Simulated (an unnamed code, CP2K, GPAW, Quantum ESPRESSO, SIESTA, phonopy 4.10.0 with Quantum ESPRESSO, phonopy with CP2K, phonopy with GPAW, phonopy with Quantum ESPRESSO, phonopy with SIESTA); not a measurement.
## BeAgI3 (Pm-3m): frozen phonons in the unit cell

Is this structure of BeAgI3 (Pm-3m) stable at the zone centre, and do the programs agree?

Method: DFT LDA, scalar-relativistic, plane waves, JTH PAW pseudopotentials (first level), in Quantum ESPRESSO 7.5.

The structure was built from a prototype and need not be the compound's stable phase.

## Step 1: Set-up

Symmetry: Pm-3m, No. 221, cubic system. The conventional cell has a = 5.194 Å, b = 5.194 Å, c = 5.194 Å, α = 90.00°, β = 90.00°, γ = 90.00°. Nearest to Ag lie 12 I at 3.67 Å. Nearest to Be lie 6 I at 2.60 Å. I has 2 Be at 2.60 Å and 4 Ag at 3.67 Å nearest. Farther neighbours and most contacts between anions are not listed.

As a file:

```cif
data_structure
_symmetry_space_group_name_H-M 'Pm-3m'
_symmetry_Int_Tables_number 221
_cell_length_a 5.1940
_cell_length_b 5.1940
_cell_length_c 5.1940
_cell_angle_alpha 90.000
_cell_angle_beta 90.000
_cell_angle_gamma 90.000
_cell_volume 140.12
loop_
_atom_site_label
_atom_site_type_symbol
_atom_site_symmetry_multiplicity
_atom_site_Wyckoff_symbol
_atom_site_fract_x
_atom_site_fract_y
_atom_site_fract_z
_atom_site_occupancy
Ag1 Ag 1 a 0.00000 0.00000 0.00000 1
Be1 Be 1 b 0.50000 0.50000 0.50000 1
I1 I 3 c 0.50000 0.50000 0.00000 1
```

## Step 2: A probe with smearing

A cheap run with smearing and empty bands tells whether the crystal has a gap, which sets the smearing width and the k meshes later on.

This step: DFT LDA, scalar-relativistic, plane waves, PAW; PAW set soft_1 (unnamed code).

The input, input.yaml:

```yaml
crystal:
  lattice:
    - [5.194, 0.0, 0.0]
    - [0.0, 5.194, 0.0]
    - [0.0, 0.0, 5.194]
  atoms:
    - { symbol: Ag, position: [0.0, 0.0, 0.0] }
    - { symbol: Be, position: [0.5, 0.5, 0.5] }
    - { symbol: I, position: [0.5, 0.5, 0.0] }
    - { symbol: I, position: [0.5, 0.0, 0.5] }
    - { symbol: I, position: [0.0, 0.5, 0.5] }
kpoints:
  mp_grid: { grid: [4, 4, 4] }
hamiltonian:
  xc: lda
  pseudopotentials: { kind: paw, paw: { folder: soft_1 }, xc_functional: pbe }
scf:
  occupations: { method: gaussian, width: 0.1 }
output:
  forces: true
  stress: true
  eigenvalues: true
```

Started as:

```sh
$ dft run input.yaml --threads 4 --pin off --max-ram 9216MiB --backend cpu --events-out ev --progress --plain --runs-dir out
```

Numbers of over 12 decimals in the logs are rounded to 6 here.

What it wrote:

```text
Engine: dft, aarch64-unknown-linux-gnu
Pseudopotentials: kind: paw
Pseudopotential: Ag, paw, valence charge 19, recommended cutoff 420 eV (normal), soft_1/Ag.paw
Pseudopotential: Be, paw, valence charge 2, recommended cutoff 420 eV (normal), soft_1/Be.paw
Pseudopotential: I, paw, valence charge 17, recommended cutoff 420 eV (normal), soft_1/I.paw
Functional definition: SPW92
  exchange = slater_x
  correlation = pw_c
Crystal: 5 atoms, lattice volume = 140.122 Å³
Basis set: ecut = 420 eV, 2777 PW (Γ)
Bands: 44, of which v1, the nominal top of the filled ones, is band 36 counted from 1 (35 counted from 0)
Symmetry: 48 space group operations
Space group: Pm-3m (ITA 221), of the structure as read, at distance tolerance 5.2e-5 Å
k-points: 10 of 64
Non-local potential: Ag, projectors of the file, l = 0: 3, l = 1: 2, l = 2: 2, l = 3: 1
Non-local potential: Be, projectors of the file, l = 0: 2, l = 1: 2, l = 2: 1
[...]
--- Forces (eV/Å), atoms counted from 1 ---
  atom   1  Ag    -0.00000000    -0.00000000     0.00000000
  atom   2  Be    -0.00000000    -0.00000000     0.00000000
  atom   3  I      0.00000000    -0.00000000     0.00000000
  atom   4  I      0.00000000    -0.00000000    -0.00000000
  atom   5  I      0.00000000     0.00000000     0.00000000
  max |Σ_I F_I| component: 2.52e-29 eV/Å
--- Stress (GPa, compression-positive) ---
       -0.942504       0.000000       0.000000
        0.000000      -0.942504       0.000000
        0.000000       0.000000      -0.942504
  P = ⅓ Tr σ = -0.9425 GPa (-9.425 kbar)
--- Band table (eV; the first three rows and the last of 10) ---
  k-point 0: bands = [... 32 lower, 6.4916, 6.8233, 6.8985, 6.8985, 6.8985, 8.7831, 13.1457, 13.1457, ... 2 higher]
  k-point 1: bands = [... 32 lower, 6.1197, 6.4450, 6.8789, 6.8789, 7.6176, 10.1289, 12.4610, 13.2787, ... 2 higher]
  k-point 2: bands = [... 32 lower, 5.5548, 6.4085, 7.0252, 7.0252, 9.2441, 10.3080, 12.0998, 12.2375, ... 2 higher]
  k-point 9: bands = [... 32 lower, 6.9524, 7.3755, 7.9817, 7.9817, 7.9817, 10.6116, 10.6116, 10.6116, ... 2 higher]
[key lines of the parts left out:]
SCF converged after 9 iterations
Free energy (F): -29612.981978 eV
Fermi energy:    7.974889 eV
```

It took 1.9 s on 4 threads of Arm Neoverse V1, shared host; peak memory 0.43 GiB.

Worked out from the results:

| Property | Result |
| --- | --- |
| pressure | -0.9425 GPa |
| volume per atom | 28.02 Å³ |
| gap on the k-mesh | 0 eV |

No gap opens on this mesh, so smearing is kept; the start stands at -0.94 GPa.

## Step 3: Relaxing the cell, Quantum ESPRESSO LDA

A level has its own equilibrium cell, which is sought here; levels that aren't relaxed below take the first one's cell. Plane waves with JTH PAW potentials: the basis doesn't move with the atoms and converges with the cutoff.

This step: DFT LDA, scalar-relativistic, plane waves, JTH PAW pseudopotentials (Quantum ESPRESSO 7.5).

The input, relax.py:

```python
import os
import numpy as np
from ase.io import read, write
from ase.calculators.espresso import Espresso, EspressoProfile
from ase.constraints import FixSymmetry
from ase.optimize import BFGS
from ase.filters import FrechetCellFilter

def calculator(label):
    return Espresso(profile=EspressoProfile(command='mpirun -n 4 pw.x -nk 4', pseudo_dir=os.path.abspath('pseudo')), directory=label,
                    pseudopotentials={'Ag': 'Ag.upf', 'Be': 'Be.upf', 'I': 'I.upf'}, kpts=(8, 8, 8),
                    input_data=dict(ecutwfc=68.0, ecutrho=340.0, occupations='smearing', smearing='fd', degauss=0.00735, conv_thr=1e-10,
                                    mixing_beta=0.7, electron_maxstep=200, tprnfor=True, tstress=True))

atoms = read('POSCAR')
atoms.set_constraint(FixSymmetry(atoms, symprec=1e-3))
atoms.calc = calculator('relax')
opt = BFGS(FrechetCellFilter(atoms), trajectory='relax.traj')
if not opt.run(fmax=0.002, steps=80):
    raise RuntimeError('relaxation not converged')
print('cell', atoms.cell.cellpar().round(4), 'volume per atom', round(atoms.get_volume() / len(atoms), 4))
```

The input, POSCAR:

```
Ag Be I 
 1.0000000000000000
     5.1940000000000000    0.0000000000000000    0.0000000000000000
     0.0000000000000000    5.1940000000000000    0.0000000000000000
     0.0000000000000000    0.0000000000000000    5.1940000000000000
 Ag  Be  I  
   1   1   3
Direct
  0.0000000000000000  0.0000000000000000  0.0000000000000000
  0.5000000000000000  0.5000000000000000  0.5000000000000000
  0.5000000000000000  0.5000000000000000  0.0000000000000000
  0.5000000000000000  0.0000000000000000  0.5000000000000000
  0.0000000000000000  0.5000000000000000  0.5000000000000000
```

Started as:

```sh
$ python relax.py
```

What it wrote:

```text
[clock times left out]
Step          Energy          fmax
BFGS:    0   -20087.514601        0.156778
BFGS:    1   -20087.515602        0.149038
BFGS:    2   -20087.524492        0.004833
BFGS:    3   -20087.524520        0.000150
cell [ 5.1485  5.1485  5.1485 90.     90.     90.    ] volume per atom 27.294
```

The steps of the relaxation:

```
step  energy less that of the first step (eV)  volume (Å³)
   1                                   0.0000       140.12
   2                                  -0.0010       139.93
   3                                  -0.0099       136.36
   4                                  -0.0099       136.47
```

```
conventional cell, symmetrised  before  after  change
                         a (Å)   5.194  5.148  -0.9 %
                         b (Å)   5.194  5.148  -0.9 %
                         c (Å)   5.194  5.148  -0.9 %
              volume (Å³/atom)   28.02  27.29  -2.6 %
```

Final coordinates:

```
Ag Be I
1.0
     5.14848    0.00000    0.00000
     0.00000    5.14848    0.00000
     0.00000    0.00000    5.14848
Ag Be I
1 1 3
Direct
  0.00000 0.00000 0.00000
  0.50000 0.50000 0.50000
  0.50000 0.50000 0.00000
  0.50000 0.00000 0.50000
  0.00000 0.50000 0.50000
```

Numbers from this step:

| Quantity | Value |
| --- | --- |
| volume per atom | 27.29 Å³ |

The cutoff is raised for this step, since the stress converges more slowly than the forces and a low one would shrink the cell.

## Step 4: Displaced cells, Quantum ESPRESSO LDA (own cell)

At the zone centre all cells move alike, so single atoms of the unit cell are moved, by 0.01 Å along the few directions that symmetry leaves unlike.

The input, forces.py:

```python
import os
import numpy as np
from ase.io import read, write
from ase.calculators.espresso import Espresso, EspressoProfile
from glob import glob

def calculator(label):
    return Espresso(profile=EspressoProfile(command='mpirun -n 4 pw.x -nk 4', pseudo_dir=os.path.abspath('pseudo')), directory=label,
                    pseudopotentials={'Ag': 'Ag.upf', 'Be': 'Be.upf', 'I': 'I.upf'}, kpts=(8, 8, 8),
                    input_data=dict(ecutwfc=50.0, ecutrho=250.0, occupations='smearing', smearing='fd', degauss=0.00735, conv_thr=1e-10,
                                    mixing_beta=0.7, electron_maxstep=200, tprnfor=True, tstress=False))

forces = []
for name in sorted(glob('POSCAR-*')):
    atoms = read(name, format='vasp')
    atoms.calc = calculator(name.replace('POSCAR', 'disp'))
    forces.append(atoms.get_forces())
    print(name, 'energy', round(atoms.get_potential_energy(), 6), 'eV  largest force', round(float(abs(forces[-1]).max()), 5), 'eV/A', flush=True)
np.save('forces.npy', np.array(forces))
```

The input, POSCAR:

```
Ag Be I 
 1.0000000000000000
     5.1484787999999977    0.0000000000000000    0.0000000000000000
     0.0000000000000000    5.1484787999999977    0.0000000000000000
     0.0000000000000000    0.0000000000000000    5.1484787999999977
 Ag  Be  I  
   1   1   3
Direct
  0.0000000000000000  0.0000000000000000  0.0000000000000000
  0.5000000000000000  0.5000000000000000  0.5000000000000000
  0.5000000000000000  0.5000000000000000  0.0000000000000000
  0.5000000000000000  0.0000000000000000  0.5000000000000000
  0.0000000000000000  0.5000000000000000  0.5000000000000000
```

The input, displace.py:

```python
import phonopy
from phonopy.interface.calculator import read_crystal_structure, write_supercells_with_displacements

cell, info = read_crystal_structure('POSCAR', interface_mode='vasp')
ph = phonopy.Phonopy(cell, supercell_matrix=[1, 1, 1], primitive_matrix='P')
ph.generate_displacements(distance=0.01)
write_supercells_with_displacements('vasp', ph.supercell, ph.supercells_with_displacements)
ph.save('phonopy_disp.yaml')
print(len(ph.supercells_with_displacements), 'displaced supercells of', len(ph.supercell), 'atoms')
```

Started as:

```sh
$ python displace.py
$ python forces.py
```

What it wrote:

```text
POSCAR-001 energy -20087.510047 eV  largest force 0.01269 eV/A
POSCAR-002 energy -20087.510033 eV  largest force 0.00977 eV/A
POSCAR-003 energy -20087.50989 eV  largest force 0.03283 eV/A
```

The largest force components lie between 0.0098 and 0.033 eV/Å. The forces are taken at 50 Ry, well under the cutoff of the relaxation, so they carry a larger basis error.

## Step 5: From forces to phonons, Quantum ESPRESSO LDA (own cell)

Forces over shifts give the constants, symmetry fills in the rest, and the drift of the forces is removed so that the acoustic modes vanish at Γ.

The input, phonons.py:

```python
import numpy as np
import phonopy

ph = phonopy.load('phonopy_disp.yaml', produce_fc=False, is_nac=False)
f = np.load('forces.npy')
ph.forces = f - f.mean(axis=1, keepdims=True)
ph.produce_force_constants()
ph.symmetrize_force_constants()
ph.run_qpoints([[0, 0, 0]])
print('THz', np.round(ph.qpoints.frequencies[0], 3))
ph.set_irreps([0, 0, 0], degeneracy_tolerance=0.05)
ph.show_irreps()
```

Started as:

```sh
$ python phonons.py
```

What it wrote:

```text
THz [-5.267 -5.267 -5.267 -2.272 -2.272 -2.272 -1.942 -1.942 -1.942 -0.
  0.     0.     3.584  3.584  3.584]

-------------------------------
  Irreducible representations
-------------------------------
q-point: [0. 0. 0.]
Point group: m-3m
Point group at q-point: m-3m

Original rotation matrices:

     1         2         3         4         5         6
 --------  --------  --------  --------  --------  --------
  1  0  0  -1  0  0   0 -1  0   0  1  0  -1  0  0   1  0  0
  0  1  0   0 -1  0   1  0  0  -1  0  0   0 -1  0   0  1  0
  0  0  1   0  0 -1   0  0  1   0  0 -1   0  0  1   0  0 -1

     7         8         9        10        11        12
 --------  --------  --------  --------  --------  --------
  0  1  0   0 -1  0   1  0  0  -1  0  0   0 -1  0   0  1  0
 -1  0  0   1  0  0   0 -1  0   0  1  0  -1  0  0   1  0  0
  0  0  1   0  0 -1   0  0 -1   0  0  1   0  0 -1   0  0  1

    13        14        15        16        17        18
 --------  --------  --------  --------  --------  --------
 -1  0  0   1  0  0   0  1  0   0 -1  0   0  0  1   0  0 -1
  0  1  0   0 -1  0   1  0  0  -1  0  0   1  0  0  -1  0  0
  0  0 -1   0  0  1   0  0 -1   0  0  1   0  1  0   0 -1  0

    19        20        21        22        23        24
 --------  --------  --------  --------  --------  --------
  0  0  1   0  0 -1   0  0  1   0  0 -1   0  0  1   0  0 -1
  0 -1  0   0  1  0  -1  0  0   1  0  0   0  1  0   0 -1  0
  1  0  0  -1  0  0   0 -1  0   0  1  0  -1  0  0   1  0  0

    25        26        27        28        29        30
 --------  --------  --------  --------  --------  --------
  0  0 -1   0  0  1   0  0 -1   0  0  1   0  0 -1   0  0  1
  1  0  0  -1  0  0   0 -1  0   0  1  0  -1  0  0   1  0  0
  0 -1  0   0  1  0  -1  0  0   1  0  0   0  1  0   0 -1  0

    31        32        33        34        35        36
 --------  --------  --------  --------  --------  --------
  0  0 -1   0  0  1   0  1  0   0 -1  0   1  0  0  -1  0  0
[...]
37        38        39        40        41        42
 --------  --------  --------  --------  --------  --------
[...]
43        44        45        46        47        48
 --------  --------  --------  --------  --------  --------
[...]
Transformation matrix:

 1.000  0.000  0.000
 0.000  1.000  0.000
 0.000  0.000  1.000

Rotation matrices after transformation matrix:

     E         i        C4        S4       C4^2       sgh
 --------  --------  --------  --------  --------  --------
[...]
C4        S4       C4^2       sgh       C2        sgd
 --------  --------  --------  --------  --------  --------
[...]
C4^2       sgh       C2        sgd       C3        S6
 --------  --------  --------  --------  --------  --------
[...]
C2        sgd       C3        S6        C4        S4
 --------  --------  --------  --------  --------  --------
[...]
C3        S6        C2        sgd       C3        S6
 --------  --------  --------  --------  --------  --------
[...]
C4        S4        C3        S6        C4        S4
 --------  --------  --------  --------  --------  --------
[...]
0  1  0   0 -1  0   0  0  1   0  0 -1   0  0  1   0  0 -1
  1  0  0  -1  0  0   1  0  0  -1  0  0   0 -1  0   0  1  0

    C3        S6        C2        sgd       C3        S6
 --------  --------  --------  --------  --------  --------
  0 -1  0   0  1  0  -1  0  0   1  0  0   0 -1  0   0  1  0
  0  0  1   0  0 -1   0  0  1   0  0 -1   0  0 -1   0  0  1
 -1  0  0   1  0  0   0  1  0   0 -1  0   1  0  0  -1  0  0

    C2        sgd       C3        S6        C4        S4
 --------  --------  --------  --------  --------  --------
 -1  0  0   1  0  0   0  1  0   0 -1  0   1  0  0  -1  0  0
  0  0 -1   0  0  1   0  0 -1   0  0  1   0  0 -1   0  0  1
  0 -1  0   0  1  0  -1  0  0   1  0  0   0  1  0   0 -1  0

Character table:

  1 (  -5.267): T1u
    ( 3,   0.0) ( 3, 180.0) ( 1,   0.0) ( 1, 180.0) ( 1, 180.0) ( 1,   0.0)
    ( 1,   0.0) ( 1, 180.0) ( 1, 180.0) ( 1,   0.0) ( 1, 180.0) ( 1,   0.0)
    ( 1, 180.0) ( 1,   0.0) ( 1, 180.0) ( 1,   0.0) ( 0,   0.0) ( 0,   0.0)
    ( 1, 180.0) ( 1,   0.0) ( 0,   0.0) ( 0,   0.0) ( 1,   0.0) ( 1, 180.0)
    ( 0,   0.0) ( 0,   0.0) ( 1, 180.0) ( 1,   0.0) ( 0,   0.0) ( 0,   0.0)
    ( 1,   0.0) ( 1, 180.0) ( 0,   0.0) ( 0,   0.0) ( 1,   0.0) ( 1, 180.0)
    ( 0,   0.0) ( 0,   0.0) ( 1, 180.0) ( 1,   0.0) ( 0,   0.0) ( 0,   0.0)
    ( 1, 180.0) ( 1,   0.0) ( 0,   0.0) ( 0,   0.0) ( 1,   0.0) ( 1, 180.0)

  4 (  -2.272): T2u
    ( 3,   0.0) ( 3, 180.0) ( 1, 180.0) ( 1,   0.0) ( 1, 180.0) ( 1,   0.0)
    ( 1, 180.0) ( 1,   0.0) ( 1, 180.0) ( 1,   0.0) ( 1,   0.0) ( 1, 180.0)
    ( 1, 180.0) ( 1,   0.0) ( 1,   0.0) ( 1, 180.0) ( 0,   0.0) ( 0,   0.0)
    ( 1,   0.0) ( 1, 180.0) ( 0,   0.0) ( 0,   0.0) ( 1, 180.0) ( 1,   0.0)
    ( 0,   0.0) ( 0,   0.0) ( 1,   0.0) ( 1, 180.0) ( 0,   0.0) ( 0,   0.0)
    ( 1, 180.0) ( 1,   0.0) ( 0,   0.0) ( 0,   0.0) ( 1, 180.0) ( 1,   0.0)
    ( 0,   0.0) ( 0,   0.0) ( 1,   0.0) ( 1, 180.0) ( 0,   0.0) ( 0,   0.0)
    ( 1,   0.0) ( 1, 180.0) ( 0,   0.0) ( 0,   0.0) ( 1, 180.0) ( 1,   0.0)

  7 (  -1.942): T1u
[...]
10 (  -0.000): T1u
[...]
13 (   3.584): T1u
    ( 3,   0.0) ( 3, 180.0) ( 1,   0.0) ( 1, 180.0) ( 1, 180.0) ( 1,   0.0)
    ( 1,   0.0) ( 1, 180.0) ( 1, 180.0) ( 1,   0.0) ( 1, 180.0) ( 1,   0.0)
    ( 1, 180.0) ( 1,   0.0) ( 1, 180.0) ( 1,   0.0) ( 0,   0.0) ( 0,   0.0)
    ( 1, 180.0) ( 1,   0.0) ( 0,   0.0) ( 0,   0.0) ( 1,   0.0) ( 1, 180.0)
    ( 0,   0.0) ( 0,   0.0) ( 1, 180.0) ( 1,   0.0) ( 0,   0.0) ( 0,   0.0)
    ( 1,   0.0) ( 1, 180.0) ( 0,   0.0) ( 0,   0.0) ( 1,   0.0) ( 1, 180.0)
    ( 0,   0.0) ( 0,   0.0) ( 1, 180.0) ( 1,   0.0) ( 0,   0.0) ( 0,   0.0)
    ( 1, 180.0) ( 1,   0.0) ( 0,   0.0) ( 0,   0.0) ( 1,   0.0) ( 1, 180.0)
```

Numbers from this step:

```
highest optical zone-centre mode (no LO-TO term) : 119.5 cm⁻¹
lowest optical zone-centre mode                  : -175.7 cm⁻¹
```

No LO-TO term; unit eigenvectors of the mass-weighted matrix. Modes at Γ, with each element's share of the kinetic energy (negative means imaginary):

```
mode  frequency (cm⁻¹)  symmetry  Ag %  Be %  I %
   1            -175.7       T1u     0    95    4
   2            -175.7       T1u     0    95    4
   3            -175.7       T1u     0    95    4
   4             -75.8       T2u     0     0  100
   5             -75.8       T2u     0     0  100
   6             -75.8       T2u     0     0  100
   7             -64.8       T1u    78     2   21
   8             -64.8       T1u    78     2   21
   9             -64.8       T1u    78     2   21
  10               0.0       T1u    22     2   77
  11               0.0       T1u    22     2   77
  12               0.0       T1u    22     2   77
  13             119.5       T1u     1     1   98
  14             119.5       T1u     1     1   98
  15             119.5       T1u     1     1   98
```

Displacements in mode 1 (-175.7 cm⁻¹), the largest set to 1:
```
Ag1  0.00  0.00  0.01
Be2  0.00  0.03  1.00
I3   0.00  0.00  0.00
I4   0.00  0.00 -0.04
I5   0.00  0.00 -0.04
```

Displacements in mode 13 (119.5 cm⁻¹), the largest set to 1:
```
Ag1 -0.10  0.00  0.00
Be2 -0.50  0.00  0.00
I3  -0.44  0.00  0.00
I4  -0.44  0.00  0.00
I5   1.00  0.00  0.00
```

The lowest optical mode at Γ is imaginary, 176i cm⁻¹.

## Step 6: Forces on displaced atoms, SIESTA LDA TZP

Strictly confined atomic orbitals (TZP) keep the basis small; forces then carry an error of the basis and a ripple from the real-space grid.

This step: DFT LDA, numerical atomic orbitals (TZP), PseudoDojo norm-conserving pseudopotentials converted to PSML (SIESTA 5.4.2).

The input, forces.py:

```python
import os
import numpy as np
from ase.io import read, write
from ase.units import Rydberg
from ase.calculators.siesta import Siesta
from ase.calculators.siesta.parameters import Species
from glob import glob

def calculator(label):
    return Siesta(label='siesta', directory=label, command='mpirun -n 4 siesta < PREFIX.fdf > PREFIX.out', xc='PW92', basis_set='TZP',
                  energy_shift=0.002 * Rydberg, mesh_cutoff=800 * Rydberg, spin='non-polarized', pseudo_path=os.path.abspath('pseudo'), symlink_pseudos=True,
                  species=[Species(symbol=e, basis_set='TZP', pseudopotential=e + '.psml') for e in ['Ag', 'Be', 'I']],
                  fdf_arguments={'kgrid.MonkhorstPack': ['8 0 0 0.0', '0 8 0 0.0', '0 0 8 0.0'], 'SCF.DM.Tolerance': 1e-6, 'MaxSCFIterations': 200, 'SCF.MustConverge': True,
                                 'ElectronicTemperature': '0.1 eV', 'SCF.Mixer.Weight': 0.2, 'SCF.Mixer.History': 8, 'Diag.ParallelOverK': True, 'PAO.Polarization.NonPerturbative': True,
                                 'Grid.CellSampling': ['0.5 0.5 0.0', '0.5 0.0 0.5', '0.0 0.5 0.5']})

forces = []
for name in sorted(glob('POSCAR-*')):
    atoms = read(name, format='vasp')
    atoms.calc = calculator(name.replace('POSCAR', 'disp'))
    forces.append(atoms.get_forces())
    print(name, 'energy', round(atoms.get_potential_energy(), 6), 'eV  largest force', round(float(abs(forces[-1]).max()), 5), 'eV/A', flush=True)
np.save('forces.npy', np.array(forces))
```

POSCAR is that of step 4.

displace.py is that of step 4.

Started as:

```sh
$ python displace.py
$ python forces.py
```

What it wrote:

```text
POSCAR-001 energy -5653.647609 eV  largest force 0.01264 eV/A
POSCAR-002 energy -5653.647562 eV  largest force 0.00608 eV/A
POSCAR-003 energy -5653.647449 eV  largest force 0.03805 eV/A
```

Worked out from the results:

- net force left over, by displaced cell: 7.00e-5, 1.50e-4, 6.00e-5 eV/Å

The largest force components lie between 0.0061 and 0.038 eV/Å.

(Continued in part 2 of 3.)

[Host names and launcher messages were left out of these logs when they were recorded.]

[Logs are printed without paths, hosts, clocks, repeated set-up lines and the standing remarks that a program may print on its own settings, such as how far it seeks lower states.]

[Hosts, paths, dates, database ids (printed as entryN), source tags and the programs' standing remarks are cut or masked in the printed files.]
